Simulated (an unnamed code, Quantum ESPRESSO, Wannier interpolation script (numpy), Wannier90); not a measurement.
# Berry curvature and Hall response of free-standing triangular Os monolayer, spacing 2.603 A, part 2 of 3

Wanted: a Wannier model of free-standing triangular Os monolayer, spacing 2.603 A with spin–orbit coupling, checked against the run, and its Hall response.

Quantum ESPRESSO and Wannier90; PBE, plane waves, spinors with spin–orbit coupling; Wannier interpolation.

So far. Step 2 (The state with spin–orbit coupling): The run ends ferromagnetic, in the typed pattern.

## 7. Check of the interpolation

Level of this step: PBE plane-wave DFT on spinors with spin-orbit coupling, PseudoDojo norm-conserving fully relativistic potentials; Wannier interpolation (Wannier90).

Before any sum the model is held against the path.

w.win reads:

```
(the same file with)
geninterp = true
```

On the command line:

```sh
$ OMP_NUM_THREADS=1 postw90.x w > geninterp.out
```

Output:

```text
[excerpt: banners, tables of k-points and intermediate centres left out]
                                    SYSTEM
                                    ------
                              Lattice Vectors (Ang)
                    a_1     2.603000   0.000000   0.000000
                    a_2    -1.301500   2.254264   0.000000
                    a_3     0.000000   0.000000  14.000000
                   Unit Cell Volume:      82.14989  (Ang^3)
                        Reciprocal-Space Vectors (Ang^-1)
                    b_1     2.413825   1.393622  -0.000000
                    b_2     0.000000   2.787245   0.000000
                    b_3     0.000000  -0.000000   0.448799
 *----------------------------------------------------------------------------*
 |   Site       Fractional Coordinate          Cartesian Coordinate (Ang)     |
 +----------------------------------------------------------------------------+
 | os   1   0.00000   0.00000   0.50000   |    0.00000   0.00000   7.00000    |
 *----------------------------------------------------------------------------*
 *-------------------------------- POSTW90 -----------------------------------*
 |  Number of Wannier Functions               :                18             |
 |  Number of electrons per state             :                 1             |
 |  Scissor shift applied to conduction bands :             0.000             |
 |  Number of valence bands                   :       not defined             |
 |  Fermi energy (eV)                         :             0.000             |
 |  Output verbosity (1=low, 5=high)          :                 1             |
 |  Timing Level (1=low, 5=high)              :                 1             |
 |  Optimisation (0=memory, 3=speed)          :                 3             |
[... cut ...]
 *----------------------------------------------------------------------------*
 *----------------------------------------------------------------------------*
 *------------------------Generic Band Interpolation--------------------------*
 |  Compute Properties at given k-points      :                 T             |
 |  Calculate band gradients                  :                 F             |
 |  Write data into a single file             :                 T             |
 *----------------------------------------------------------------------------*
 *---------------------------------- K-MESH ----------------------------------*
 +----------------------------------------------------------------------------+
 |                    Distance to Nearest-Neighbour Shells                    |
 |                    ------------------------------------                    |
 |          Shell             Distance (Ang^-1)          Multiplicity         |
 |          -----             -----------------          ------------         |
 +----------------------------------------------------------------------------+
 | The b-vectors are chosen automatically                                     |
 | The following shells are used:                       1,  2                 |
 +----------------------------------------------------------------------------+
 |                        Shell   # Nearest-Neighbours                        |
 |                        -----   --------------------                        |
 |                          1               2                                 |
 |                          2               6                                 |
 +----------------------------------------------------------------------------+
 | Completeness relation is fully satisfied [Eq. (B1), PRB 56, 12847 (1997)]  |
 +----------------------------------------------------------------------------+
 |                  b_k Vectors (Ang^-1) and Weights (Ang^2)                  |
 |                  ----------------------------------------                  |
 |            No.         b_k(x)      b_k(y)      b_k(z)        w_b           |
 |            ---        --------------------------------     --------        |
 +----------------------------------------------------------------------------+
 |                           b_k Directions (Ang^-1)                          |
 |                           -----------------------                          |
 |            No.           x           y           z                         |
 |            ---        --------------------------------                     |
 +----------------------------------------------------------------------------+
 Reading restart information from file w.chk :
 written on   at 20:40:30 ... done
 *---------------------------------------------------------------------------*
 |                      Generic Band Interpolation routines                  |
 *---------------------------------------------------------------------------*
 |                                All done.                                  |
 *---------------------------------------------------------------------------*
 All done: postw90 exiting
```

Wannier model against the run's bands. The electronic bands at the labelled points (eV, zero at the Fermi level; # counts the bands kept):

```
  point     #5     #6     #7     #8     #9   #10   #11   #12
      Γ  -2.19  -1.96  -1.50  -1.26   0.79  1.06  1.46  1.88
halfway  -2.30  -2.08  -1.50  -0.81   0.47  0.67  1.26  1.61
      M  -0.40   0.20   0.96   1.03   2.88  2.98  4.07  4.35
halfway  -0.76  -0.56  -0.08   0.23   0.26  0.82  7.28  7.49
      K  -2.27  -2.23  -1.88  -1.66  -0.05  0.91  8.23  8.52
halfway  -2.60  -2.28  -1.35  -0.60   0.66  1.00  1.87  2.11
      Γ  -2.19  -1.96  -1.50  -1.26   0.79  1.06  1.46  1.88
```

The same for DFT:

```
point     #5     #6     #7     #8     #9   #10   #11   #12
    Γ  -2.19  -1.96  -1.50  -1.26   0.79  1.06  1.46  1.88
    M  -0.40   0.20   0.96   1.03   2.88  2.98  4.06  4.35
    K  -2.27  -2.23  -1.88  -1.66  -0.05  0.91  8.13  8.43
    Γ  -2.19  -1.96  -1.50  -1.26   0.79  1.06  1.46  1.88
```

This step gave:

```
miss along the path near the Fermi energy, r.m.s.  : 0.0287 eV
miss along the path near the Fermi energy, largest : 0.1276 eV
```

## 8. Hall conductivity by postw90

postw90 sums the same curvature point by point at zero temperature, here on a coarse mesh as a check of size and sign.

w.win reads:

```
(the same file with)
berry = true
berry_task = ahc
berry_kmesh = 72 72 1
fermi_energy_min = -1.5761
fermi_energy_max = 0.4239
fermi_energy_step = 0.1
```

On the command line:

```sh
$ OMP_NUM_THREADS=1 mpirun -n 2 postw90.x w > ahc.out
```

Output:

```text
[excerpt: banners, tables of k-points and intermediate centres left out]
                                    SYSTEM
                                    ------
                              Lattice Vectors (Ang)
                    a_1     2.603000   0.000000   0.000000
                    a_2    -1.301500   2.254264   0.000000
                    a_3     0.000000   0.000000  14.000000
                   Unit Cell Volume:      82.14989  (Ang^3)
                        Reciprocal-Space Vectors (Ang^-1)
                    b_1     2.413825   1.393622  -0.000000
                    b_2     0.000000   2.787245   0.000000
                    b_3     0.000000  -0.000000   0.448799
 *----------------------------------------------------------------------------*
 |   Site       Fractional Coordinate          Cartesian Coordinate (Ang)     |
 +----------------------------------------------------------------------------+
 | os   1   0.00000   0.00000   0.50000   |    0.00000   0.00000   7.00000    |
 *----------------------------------------------------------------------------*
 *-------------------------------- POSTW90 -----------------------------------*
 |  Number of Wannier Functions               :                18             |
 |  Number of electrons per state             :                 1             |
 |  Scissor shift applied to conduction bands :             0.000             |
 |  Number of valence bands                   :       not defined             |
 |  Fermi energy     :      21 steps from   -1.576 to    0.424 eV             |
 |  Output verbosity (1=low, 5=high)          :                 1             |
 |  Timing Level (1=low, 5=high)              :                 1             |
 |  Optimisation (0=memory, 3=speed)          :                 3             |
[... cut ...]
 ==========    -0.0000    -0.0000   617.2276
 Fermi energy (ev):   -0.5761
  Points triggering refinement:   12( 0.23%)
 AHC (S/cm)       x          y          z
 ==========    -0.0000    -0.0000   195.1159
 Fermi energy (ev):   -0.4761
  Points triggering refinement:    0( 0.00%)
 AHC (S/cm)       x          y          z
 ==========    -0.0000    -0.0000    48.9628
 Fermi energy (ev):   -0.3761
  Points triggering refinement:    0( 0.00%)
 AHC (S/cm)       x          y          z
 ==========    -0.0000    -0.0000  -203.0417
 Fermi energy (ev):   -0.2761
  Points triggering refinement:    0( 0.00%)
 AHC (S/cm)       x          y          z
 ==========    -0.0000    -0.0000  -217.8939
 Fermi energy (ev):   -0.1761
  Points triggering refinement:    0( 0.00%)
 AHC (S/cm)       x          y          z
 ==========    -0.0000     0.0000  -205.4276
 Fermi energy (ev):   -0.0761
  Points triggering refinement:    0( 0.00%)
 AHC (S/cm)       x          y          z
 ==========    -0.0000    -0.0000  -194.3687
 Fermi energy (ev):    0.0239
  Points triggering refinement:    0( 0.00%)
 AHC (S/cm)       x          y          z
 ==========    -0.0000    -0.0000  -215.2205
 Fermi energy (ev):    0.1239
  Points triggering refinement:    0( 0.00%)
 AHC (S/cm)       x          y          z
 ==========    -0.0000    -0.0000  -165.8554
 Fermi energy (ev):    0.2239
  Points triggering refinement:   30( 0.58%)
 AHC (S/cm)       x          y          z
 ==========    -0.0000     0.0000  -272.6435
 Fermi energy (ev):    0.3239
  Points triggering refinement:   36( 0.69%)
 AHC (S/cm)       x          y          z
 ==========     0.0000    -0.0000    57.2861
 Fermi energy (ev):    0.4239
  Points triggering refinement:   18( 0.35%)
 AHC (S/cm)       x          y          z
 ==========     0.0000    -0.0000   392.3775
 All done: postw90 exiting
```

T = 0 K, mesh [72, 72, 1]. Anomalous Hall conductivity, xy against shift of the Fermi energy, zero at the Fermi energy typed for the model:

```
shift of the Fermi energy (eV)  anomalous Hall conductivity, xy (e²/h)
                        -1.000                                   -1.42
                        -0.900                                  -0.372
                        -0.800                                  -0.664
                        -0.700                                  -0.417
                        -0.600                                    1.02
                        -0.500                                    1.85
                        -0.400                                    2.03
                        -0.300                                    1.82
                        -0.200                                    2.55
                        -0.100                                    2.23
                         0.000                                   0.705
                         0.100                                   0.177
                         0.200                                  -0.734
                         0.300                                  -0.787
                         0.400                                  -0.742
                         0.500                                  -0.703
                         0.600                                  -0.778
                         0.700                                    -0.6
                         0.800                                  -0.985
                         0.900                                   0.207
                         1.000                                    1.42
```

The scan is centred on the Fermi energy typed for the model. At zero temperature and on this coarse mesh it is a rough check: at zero shift it gives 0.705 against 0.124 from the script's dense sum, whose Fermi energy is moved by +86 meV.

[end of part 2 of 3]

[Logs and program files are shortened in this print: banners, set-up blocks, solver, clock and traceback lines can be left out without a mark of their own.]

[Logs are printed without paths, hosts, clocks, repeated set-up lines and the standing remarks that a program may print on its own settings, such as how far it seeks lower states.]

[Hosts, paths, dates, database ids (printed as entryN), source tags and the programs' standing remarks are cut or masked in the printed files.]

[Where a cell is said to come from a database of computed structures, the database is the Materials Project.]

[Lattice constants of own cells that a recipe calls measured were typed without a cited source.]

[This study's Quantum ESPRESSO runs used version 7.5.]
